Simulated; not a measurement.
# Gaps and forces of random alloy of the polar orthorhombic (Pca2_1) HfO2 with Si on Hf sites line, x = 0.1562 (96 atoms) up the ladder of functionals, part 2 of 3

Aim: see how levels and forces of random alloy of the polar orthorhombic (Pca2_1) HfO2 with Si on Hf sites line, x = 0.1562 (96 atoms) change from semilocal to hybrid functionals, and at what cost.

Kohn-Sham DFT, PBE, PAW (set soft_2), plane waves.

The cell: 27 Hf, 5 Si and 64 O. The host structure and its lattice constant were typed by rule, without a check against the phase diagram. Only the Γ point is sampled, in a cell whose shortest periodic width is 10 Å. The levels lack spin–orbit coupling.

So far. Step 2 (Plane-wave single point): The r.m.s. force component of 0.89 eV/Å and the pressure of 3.8 GPa set the scale for the differences below.

## 3. Functional HSE06

HSE06 mixes in a quarter of exact exchange at short range, which counters self-interaction, at a higher cost.

This step: Kohn-Sham DFT, HSE06, PAW (set soft_2), plane waves.

input.yaml reads:

```yaml
crystal:
  lattice:
    - [10.4249, 0.0, 0.0]
    - [0.0, 9.98971, 0.0]
    - [0.0, 0.0, 10.04905]
  atoms:
    [... the 96 atom lines of step 2 ...]
kpoints:
  mp_grid: { grid: [1, 1, 1] }
hamiltonian:
  xc: hse06
scf:
  occupations: { method: gaussian, width: 0.05 }
output:
  forces: true
  stress: true
  populations: true
  dos:
    method: { smearing: { sigma: 0.08 } }
    de: 0.1
    projected: { site_lists: { Hf: [Hf], O: [O], Si: [Si] } }
  eigenvalues: true
```

Started as:

```bash
> dft run input.yaml --threads 4 --pin off --max-ram 8192MiB --backend cpu --events-out ev --progress --plain --runs-dir out
```

Numbers of over 12 decimals in the logs are rounded to 6 here.

Log:

```text
Warning: output.stress: scf.convergence.dr2_threshold = 1e-7 eV (the SCF's general default) is looser than the 1.6e-9 eV advised for a printed stress (1e-10 eV for each atom of the cell: 96, of which 16 are counted). What an SCF threshold leaves in a stress goes as its square root, and in the free energy as the threshold itself, and one threshold admits the most on a small cell: [...]
Warning: output.stress: scf.exx.energy_threshold = 1e-6 eV is looser than the 1.6e-7 eV advised for a stress under a hybrid functional (1e-8 eV for each atom of the cell: 96, of which 16 are counted). Every SCF of the exchange loop can meet its threshold on dr2 while the loop round them stops early: [...]
exact exchange: scf.exx.singularity resolves to wigner_seitz, which cuts the screened interaction at the faces of the exchange supercell's Wigner-Seitz cell, so that each pair interacts once, at the shortest of its separations (the periodic images that this leaves out come, [...]
[...]
Crystal: 96 atoms, lattice volume = 1046.525 Å³
Basis set: ecut = 420 eV, 20467 PW (Γ), exchange–correlation on 144×144×144 points (8 copies of the dense FFT grid, shifted against one another)
Bands: 664, of which v1, the nominal top of the filled ones, is band 553 counted from 1 (552 counted from 0)
Symmetry: 1 space group operations
[...]
k-points: 1
[...]
SCF iter   1: F=—  HF=-464108.844735 eV  |F-HF|=—  |Δ(HF+E_count)|=         —  Δρ=5.21e-3  dr2=4.52e-1  ethr=1.77e-3  ⟨swp⟩=6.0  Hψ=2669  notcnv=0
[...]
SCF iter   3: F=—  HF=-464108.769827 eV  |F-HF|=—  |Δ(HF+E_count)|=   7.82e-2  Δρ=1.73e-3  dr2=1.64e-2  ethr=1.18e-6  ⟨swp⟩=6.0  Hψ=3589  notcnv=0  defer=2
eigensolver tolerance schedule calibrated: the retry pair's looser diagonalisation under-reported the residual by θ = 0.20 (0.14/decade); ethr = c·dr2/N_el runs at the constant in force after the calibration composes with the one it found (an armed cap, an earlier calibration), c = 5.2e-2
SCF iter   4: F=—  HF=-464108.772144 eV  |F-HF|=—  |Δ(HF+E_count)|=   2.32e-3  Δρ=8.68e-4  dr2=5.26e-3  ethr=7.78e-7  ⟨swp⟩=6.0  Hψ=1554  notcnv=0  defer=2
[...]
SCF iter   6: F=-464108.772731 eV  HF=-464108.772701 eV  |F-HF|=2.95e-5  |Δ(HF+E_count)|=   9.95e-5  Δρ=1.05e-4  dr2=5.21e-5  ethr=2.89e-8  ⟨swp⟩=5.0  Hψ=1533  notcnv=0  defer=1
SCF 1 stopped early in 6 iterations: F = -464108.772731 eV  dr2 = 5.21e-5
[...]
Exchange kernel: α = 0.2500, screened, ω = 0.2079 Å⁻¹, Wigner–Seitz truncation, v(0) = 912.8497 eV·Å³, q-mesh 1×1×1, nearest image of the exchange supercell L = 9.99 Å, pair-density grid 54×48×48, without the augmentation charges, whose exchange is taken in its separable form (sized by the pseudopotential files, [...]
Frozen-core exchange: fock
SCF iter   1: F=—  HF=-464113.210554 eV  |F-HF|=—  |Δ(HF+E_count)|=         —  Δρ=1.12e-2  dr2=1.45e0  ethr=4.71e-8  ⟨swp⟩=8.0  Hψ=4058  notcnv=0
[...]
SCF iter   7: F=—  HF=-464112.130518 eV  |F-HF|=—  |Δ(HF+E_count)|=   6.98e-3  Δρ=2.61e-4  dr2=7.66e-4  ethr=1.05e-8  ⟨swp⟩=5.0  Hψ=2581  notcnv=0
SCF iter   8: F=-464112.130268 eV  HF=-464112.130284 eV  |F-HF|=1.54e-5  |Δ(HF+E_count)|=   2.35e-4  Δρ=4.49e-5  dr2=3.23e-5  ethr=1.05e-8  ⟨swp⟩=4.0  Hψ=1907  notcnv=0
SCF 2 stopped early in 8 iterations: F = -464112.130268 eV  dr2 = 3.23e-5
  Residual-converged pass: ⟨swp⟩=4.0  Hψ=1875  notcnv=0  max |occ|·‖R‖ = 4.3e-6 eV (tolerance 6.7e-6 eV)  dr2=3.25e-5  dr2_onsite=1.99e-6  max |Δocc| = 0.0e0
[...]
hybrid outer 1: dexx = +5.837e-1 eV, tail = 1.36e-2 eV
[...]
Frozen-core exchange: fock
SCF iter   1: F=—  HF=-464112.104363 eV  |F-HF|=—  |Δ(HF+E_count)|=         —  Δρ=1.20e-4  dr2=8.64e-5  ethr=6.15e-6  ⟨swp⟩=6.0  Hψ=1362  notcnv=0
[...]
SCF iter   8: F=—  HF=-464112.104493 eV  |F-HF|=—  |Δ(HF+E_count)|=   1.48e-7  Δρ=1.24e-6  dr2=2.26e-8  ethr=9.54e-12 (applied; sched 1.00e-12)  ⟨swp⟩=3.0  Hψ=1405  notcnv=0
SCF iter   9: F=-464112.104493 eV  HF=-464112.104493 eV  |F-HF|=3.49e-10  |Δ(HF+E_count)|=   6.23e-9  Δρ=4.12e-7  dr2=1.03e-9  ethr=7.45e-12 (applied; sched 1.00e-12)  ⟨swp⟩=3.0  Hψ=1219  notcnv=0
SCF 3 converged in 9 iterations: F = -464112.104493 eV  dr2 = 1.03e-9
[...]
hybrid outer 2: dexx = +5.968e-5 eV, tail = 1.51e-6 eV, Δε = 9.42e-3 eV (about 2.47e-4 eV left of the loop's levels), ΔF = 9.55e-3 eV/Å (tail 1.77e-3)
[...]
Frozen-core exchange: fock
SCF iter   1: F=—  HF=-464112.104486 eV  |F-HF|=—  |Δ(HF+E_count)|=         —  Δρ=3.53e-6  dr2=1.12e-7  ethr=6.85e-10  ⟨swp⟩=20.0  Hψ=2011  notcnv=5
[...]
SCF iter   2: F=-464112.104486 eV  HF=-464112.104486 eV  |F-HF|=2.50e-9  |Δ(HF+E_count)|=   3.10e-8  Δρ=1.04e-6  dr2=8.12e-9  ethr=1.85e-11 (applied; sched 4.77e-12)  ⟨swp⟩=4.0  Hψ=1650  notcnv=0
SCF 4 converged in 2 iterations: F = -464112.104486 eV  dr2 = 8.12e-9
[...]
hybrid SCF converged: 3 outer / 19 inner (+6 warm-up), last move |dexx| = 3.27e-8 eV, tail = 2.04e-8 eV
Stability not checked: this state was not tested for a lower state beside it, because the functional holds exact exchange (a hybrid, or Hartree-Fock), whose exchange loop this test does not read (fock_operator; see scf.lower_state_search)
Free energy (F): -464112.104486 eV
Frozen-core exchange: fock
[...]
Internal energy: -464112.104486 eV  (E = F + TS)
E sigma→0 (E₀):  -464112.104486 eV
Fermi energy:    14.738728 eV
[...]
Σ components = -464112.104486   (vs F -464112.104486, Δ=-5.82e-11)
--- Forces (eV/Å), atoms counted from 1 ---
  atom   1  Hf    -1.07032865     0.66680761     0.08980040
  atom   2  Si    -0.01921812     1.30335341     0.97729039
  atom   3  Hf    -0.02648604     0.83507238    -1.08209333
  atom   4  Hf     0.18219822    -0.23831980     1.62418024
[...]
atom  96  O     -0.77021403     0.78590907    -0.90129988
  max |Σ_I F_I| component: 2.03e-4 eV/Å
--- Stress (GPa, compression-positive) ---
       -2.346809       0.034766       0.234391
        0.034766      -3.823783      -0.176900
        0.234391      -0.176900      -2.246457
  P = ⅓ Tr σ = -2.8057 GPa (-28.057 kbar)
--- Band table (eV) ---
[...]
--- Löwdin populations: 96 sites ---
  site symbol       q [e]
     0     Hf     24.4408
     1     Si      2.5095
     2     Hf     24.4318
[...]
95      O      6.7303
  spilling = 0.003288 (of n_electrons = 1106.000000)
```

Elapsed: 5.7 min, on 4 threads of INTEL XEON PLATINUM 8581C at 2.30GHz (Emerald Rapids), shared host; peak memory 5.1 GiB; 22 min of CPU time.

The program notes that the exchange threshold is loose for the stress and the SCF threshold is loose for the stress.

Forces differ from the reference by 102 meV/Å r.m.s., 12 % of their size; the pressure by -6.7 GPa and the gap by +1.5 eV. It took 5.7 min and 25 cycles; the reference's time can't be set against it, since the two runs asked for unlike analyses.

Numbers from this run:

```
free energy                                      : -464112.1045 eV
free energy per atom                             : -4834.5011 eV/atom
SCF cycles                                       : 25
pressure                                         : -2.806 GPa
r.m.s. force component                           : 0.9691 eV/Å
longest force                                    : 3.706 eV/Å
Fermi energy                                     : 14.74 eV
gap (highest filled to lowest empty level) : 3.712 eV
spilling of the projection                       : 0.003288
```

Length of the force by element:

| element | coordination | atoms | mean length of the force (eV/Å) | spread | least | most |
| --- | --- | --- | --- | --- | --- | --- |
| Hf | all | 27 | 1.09 | 0.496 | 0.129 | 1.92 |
| O | all | 64 | 1.51 | 1.05 | 0.138 | 3.71 |
| Si | all | 5 | 1.76 | 0.151 | 1.54 | 1.91 |

Löwdin charges by element (they lack the spilled electrons, 0.038 e an atom on average):

| element | coordination | atoms | mean charge (e) | spread | least | most |
| --- | --- | --- | --- | --- | --- | --- |
| Hf | all | 27 | 1.57 | 0.0083 | 1.55 | 1.58 |
| O | all | 64 | -0.720 | 0.0094 | -0.739 | -0.695 |
| Si | all | 5 | 1.49 | 0.0037 | 1.49 | 1.50 |

Density of states as counts of states in windows of 1 eV (from the Fermi level), total and the larger projections:

| from (eV) | to (eV) | total | O p | Hf d |
| --- | --- | --- | --- | --- |
| -10 | -9 | 7.8 | 4.2 | 0.6 |
| -9 | -8 | 2.2 | 1.2 | 0.1 |
| -8 | -7 | 34.4 | 24.2 | 6.3 |
| -7 | -6 | 63.9 | 46.6 | 12.6 |
| -6 | -5 | 64.2 | 50.6 | 8.5 |
| -5 | -4 | 66.0 | 56.0 | 6.2 |
| -4 | -3 | 71.4 | 63.3 | 5.2 |
| -3 | -2 | 68.8 | 64.4 | 2.5 |
| -2 | -1 | 5.4 | 5.2 | 0.1 |
| -1 | 1 | 0.0 | 0.0 | 0.0 |
| 1 | 2 | 2.0 | 0.6 | 0.2 |
| 2 | 3 | 8.0 | 2.6 | 1.3 |
| 3 | 4 | 0.0 | 0.0 | 0.0 |
| 4 | 5 | 31.1 | 2.7 | 26.0 |

The curve was stored every 0.100 eV, coarse against its broadening of 0.08 eV, so these counts are rough.

Between -26 and -10 eV lie 506 more states.

The stored curve holds about 890 of the 1106 electrons; the rest, give or take the few that broadening carries across the Fermi level, lie in deeper levels below its range.

The levels nearest the highest filled one (over half full), pooled over k-points and spins:

| level less the highest filled one (eV) | occupation |
| --- | --- |
| -0.261 | 2 |
| -0.221 | 2 |
| -0.213 | 2 |
| -0.129 | 2 |
| -0.125 | 2 |
| 0 | 2 |
| 3.71 | 0 |
| 4.01 | 0 |
| 4.24 | 0 |
| 4.48 | 0 |
| 4.56 | 0 |
| 6.09 | 0 |

## 4. Functional r2SCAN (500 eV)

The meta-GGA r2SCAN uses the kinetic energy density as well as the density and its gradient. Besides, the cutoff goes from 420 to 500 eV.

This step: Kohn-Sham DFT, r2SCAN, PAW (set soft_2), plane waves.

input.yaml, as its differences from that of step 3:

```diff
@@ -10,3 +10,3 @@
 hamiltonian:
-  xc: hse06
+  xc: r2scan
 scf:
```

Log:

```text
[...]
Crystal: 96 atoms, lattice volume = 1046.525 Å³
Basis set: ecut = 500 eV, 26523 PW (Γ), exchange–correlation on 320×300×300 points (64 copies of the dense FFT grid, shifted against one another)
Bands: 664, of which v1, the nominal top of the filled ones, is band 553 counted from 1 (552 counted from 0)
Symmetry: 1 space group operations
[...]
k-points: 1
[...]
SCF iter   1: F=—  HF=-464534.107094 eV  |F-HF|=—  |Δ(HF+E_count)|=         —  Δρ=1.24e-2  dr2=1.82e0  dr2_τ=6.27e0  ethr=1.77e-3  ⟨swp⟩=5.0  Hψ=2046  notcnv=0  defer=97
[...]
SCF iter   9: F=—  HF=-464535.623025 eV  |F-HF|=—  |Δ(HF+E_count)|=   3.23e-7  Δρ=4.96e-6  dr2=2.23e-7  dr2_τ=3.47e-8  ethr=2.08e-10  ⟨swp⟩=2.0  Hψ=1110  notcnv=0  defer=106
SCF iter  10: F=-464535.623025 eV  HF=-464535.623025 eV  |F-HF|=6.40e-8  |Δ(HF+E_count)|=   4.42e-9  Δρ=2.55e-6  dr2=5.31e-8  dr2_τ=9.29e-9  ethr=9.04e-12  ⟨swp⟩=11.0  Hψ=3094  notcnv=0
SCF 1 converged in 10 iterations: F = -464535.623025 eV  dr2 = 5.31e-8
[...]
SCF converged after 10 iterations
Free energy (F): -464535.623025 eV
[...]
Internal energy: -464535.623025 eV  (E = F + TS)
E sigma→0 (E₀):  -464535.623025 eV
Fermi energy:    15.008579 eV
[...]
Σ components = -464535.623025   (vs F -464535.623025, Δ=0.00e0)
--- Forces (eV/Å), atoms counted from 1 ---
  atom   1  Hf    -1.07858881     0.67439251     0.04795940
  atom   2  Si     0.00637718     1.29256218     0.94964071
  atom   3  Hf    -0.06382135     0.80073333    -1.10134565
  atom   4  Hf     0.20348573    -0.19422165     1.52978432
[...]
atom  96  O     -0.72358590     0.69790280    -0.83771551
  max |Σ_I F_I| component: 8.73e-5 eV/Å
--- Stress (GPa, compression-positive) ---
       -1.721893       0.031753       0.219261
        0.031753      -3.305692      -0.181121
        0.219261      -0.181120      -1.715706
  P = ⅓ Tr σ = -2.2478 GPa (-22.478 kbar)
--- Band table (eV) ---
[...]
--- Löwdin populations: 96 sites ---
  site symbol       q [e]
     0     Hf     24.4905
     1     Si      2.5267
     2     Hf     24.4833
[...]
95      O      6.7113
  spilling = 0.003080 (of n_electrons = 1106.000000)
```

It took 30 s on 4 threads; peak memory 3.6 GiB; 1.9 min of CPU time.

Forces differ from the reference by 53 meV/Å r.m.s., 6.0 % of their size; the pressure by -6.1 GPa and the gap by +0.54 eV. It took 30 s and 10 cycles; the reference's time can't be set against it, since the two runs asked for unlike analyses.

## 5. Functional LDA

LDA has no gradient correction and tends to overbind.

This step: Kohn-Sham DFT, LDA, PAW (set soft_2), plane waves.

input.yaml, as its differences from that of step 4:

```diff
@@ -10,3 +10,3 @@
 hamiltonian:
-  xc: r2scan
+  xc: lda
 scf:
```

Log:

```text
[...]
Crystal: 96 atoms, lattice volume = 1046.525 Å³
Basis set: ecut = 420 eV, 20467 PW (Γ)
Bands: 664, of which v1, the nominal top of the filled ones, is band 553 counted from 1 (552 counted from 0)
Symmetry: 1 space group operations
[...]
k-points: 1
[...]
SCF iter   1: F=—  HF=-456604.671168 eV  |F-HF|=—  |Δ(HF+E_count)|=         —  Δρ=2.00e-2  dr2=4.07e0  ethr=1.77e-3  ⟨swp⟩=5.0  Hψ=2015  notcnv=0  defer=96
[...]
SCF iter   9: F=—  HF=-456603.625514 eV  |F-HF|=—  |Δ(HF+E_count)|=   2.17e-7  Δρ=8.58e-6  dr2=6.82e-7  ethr=1.91e-10  ⟨swp⟩=2.0  Hψ=1111  notcnv=0  defer=106
SCF iter  10: F=-456603.625514 eV  HF=-456603.625514 eV  |F-HF|=1.04e-8  |Δ(HF+E_count)|=   1.13e-7  Δρ=1.98e-6  dr2=4.05e-8  ethr=9.04e-12  ⟨swp⟩=11.0  Hψ=3547  notcnv=0
SCF 1 converged in 10 iterations: F = -456603.625514 eV  dr2 = 4.05e-8
[...]
SCF converged after 10 iterations
Free energy (F): -456603.625514 eV
[...]
Internal energy: -456603.625514 eV  (E = F + TS)
E sigma→0 (E₀):  -456603.625514 eV
Fermi energy:    14.687392 eV
[...]
Σ components = -456603.625514   (vs F -456603.625514, Δ=0.00e0)
--- Forces (eV/Å), atoms counted from 1 ---
  atom   1  Hf    -0.92539702     0.65438131     0.00609428
  atom   2  Si    -0.02256284     1.20663614     0.90088992
  atom   3  Hf     0.00457904     0.74036666    -1.04295688
  atom   4  Hf     0.11434921    -0.15796174     1.35122835
[...]
atom  96  O     -0.60600407     0.65813616    -0.68035281
  max |Σ_I F_I| component: 1.60e-4 eV/Å
--- Stress (GPa, compression-positive) ---
       -9.498599       0.015545       0.202031
        0.015545     -11.059423      -0.181420
        0.202031      -0.181420      -9.427211
  P = ⅓ Tr σ = -9.9951 GPa (-99.951 kbar)
--- Band table (eV) ---
[...]
--- Löwdin populations: 96 sites ---
  site symbol       q [e]
     0     Hf     24.6423
     1     Si      2.6403
     2     Hf     24.6377
[...]
95      O      6.6383
  spilling = 0.003043 (of n_electrons = 1106.000000)
```

Elapsed: 15 s, on 4 threads; peak memory 1.9 GiB.

Forces differ from the reference by 94 meV/Å r.m.s., 11 % of their size; the pressure by -14 GPa and the gap by -0.076 eV.

## 6. Functional PBEsol

PBEsol restores the gradient expansion of exchange for slowly varying densities and usually gives shorter bonds in solids than PBE.

This step: Kohn-Sham DFT, PBEsol, PAW (set soft_2), plane waves.

input.yaml, as its differences from that of step 5:

```diff
@@ -10,3 +10,3 @@
 hamiltonian:
-  xc: lda
+  xc: pbesol
 scf:
```

Log:

```text
[...]
Crystal: 96 atoms, lattice volume = 1046.525 Å³
Basis set: ecut = 420 eV, 20467 PW (Γ), exchange–correlation on 144×144×144 points (8 copies of the dense FFT grid, shifted against one another)
Bands: 664, of which v1, the nominal top of the filled ones, is band 553 counted from 1 (552 counted from 0)
Symmetry: 1 space group operations
[...]
k-points: 1
[...]
SCF iter   1: F=—  HF=-460291.648494 eV  |F-HF|=—  |Δ(HF+E_count)|=         —  Δρ=1.83e-2  dr2=3.11e0  ethr=1.77e-3  ⟨swp⟩=5.0  Hψ=2015  notcnv=0  defer=96
[...]
SCF iter   9: F=—  HF=-460290.851349 eV  |F-HF|=—  |Δ(HF+E_count)|=   3.13e-7  Δρ=8.78e-6  dr2=6.88e-7  ethr=1.50e-10  ⟨swp⟩=2.0  Hψ=1110  notcnv=0  defer=106
SCF iter  10: F=-460290.851349 eV  HF=-460290.851349 eV  |F-HF|=7.33e-9  |Δ(HF+E_count)|=   8.91e-8  Δρ=2.05e-6  dr2=3.99e-8  ethr=9.04e-12  ⟨swp⟩=11.0  Hψ=3553  notcnv=0
SCF 1 converged in 10 iterations: F = -460290.851349 eV  dr2 = 3.99e-8
[...]
SCF converged after 10 iterations
Free energy (F): -460290.851349 eV
[...]
Internal energy: -460290.851349 eV  (E = F + TS)
E sigma→0 (E₀):  -460290.851349 eV
Fermi energy:    14.958611 eV
[...]
Σ components = -460290.851349   (vs F -460290.851349, Δ=0.00e0)
--- Forces (eV/Å), atoms counted from 1 ---
  atom   1  Hf    -0.98290893     0.66220917     0.00875625
  atom   2  Si    -0.02646274     1.16612074     0.90521252
  atom   3  Hf    -0.03175624     0.72355515    -1.07507635
  atom   4  Hf     0.14787135    -0.14415136     1.37390428
[...]
atom  96  O     -0.67730729     0.64910822    -0.72093420
  max |Σ_I F_I| component: 3.20e-4 eV/Å
--- Stress (GPa, compression-positive) ---
       -3.275516       0.025191       0.205135
        0.025191      -4.688330      -0.166792
        0.205135      -0.166792      -3.249324
  P = ⅓ Tr σ = -3.7377 GPa (-37.377 kbar)
--- Band table (eV) ---
[...]
--- Löwdin populations: 96 sites ---
  site symbol       q [e]
     0     Hf     24.6184
     1     Si      2.6292
     2     Hf     24.6130
[...]
95      O      6.6491
  spilling = 0.003061 (of n_electrons = 1106.000000)
```

It took 16 s on 4 threads; peak memory 2 GiB; 59 s of CPU time.

Forces differ from the reference by 50 meV/Å r.m.s., 5.7 % of their size; the pressure by -7.6 GPa and the gap by -0.022 eV.

## 7. What each setting buys

Differences are against the plane-wave reference (Kohn-Sham DFT, PBE, PAW (set soft_2), plane waves), whose r.m.s. force component is 0.887 eV/Å. Times are for 4 threads of INTEL XEON PLATINUM 8581C at 2.30GHz (Emerald Rapids), shared host. The reference's time includes grids, which some other runs skip.

| run | Δ force, r.m.s. (meV/Å) | share of r.m.s. force (%) | Δ pressure (GPa) | Δ gap (eV) | cycles | time | host memory (GiB) |
| --- | --- | --- | --- | --- | --- | --- | --- |
| reference | - | - | - | - | 10 | 17 s | 2.0 |
| functional HSE06 | 102 | 11.6 | -6.65 | 1.48 | 25 | 5.7 min | 5.1 |
| functional r2SCAN (500 eV) | 53.4 | 6.02 | -6.09 | 0.541 | 10 | 30 s | 3.6 |
| functional LDA | 94.2 | 10.6 | -13.8 | -0.0756 | 10 | 15 s | 1.9 |
| functional PBEsol | 50.3 | 5.67 | -7.58 | -0.0223 | 10 | 16 s | 2.0 |

[end of part 2 of 3]

[Logs are printed without paths, hosts, clocks, repeated set-up lines and the standing remarks that a program may print on its own settings, such as how far it seeks lower states.]

[Hosts, paths, dates, database ids (printed as entryN), source tags and the programs' standing remarks are cut or masked in the printed files.]
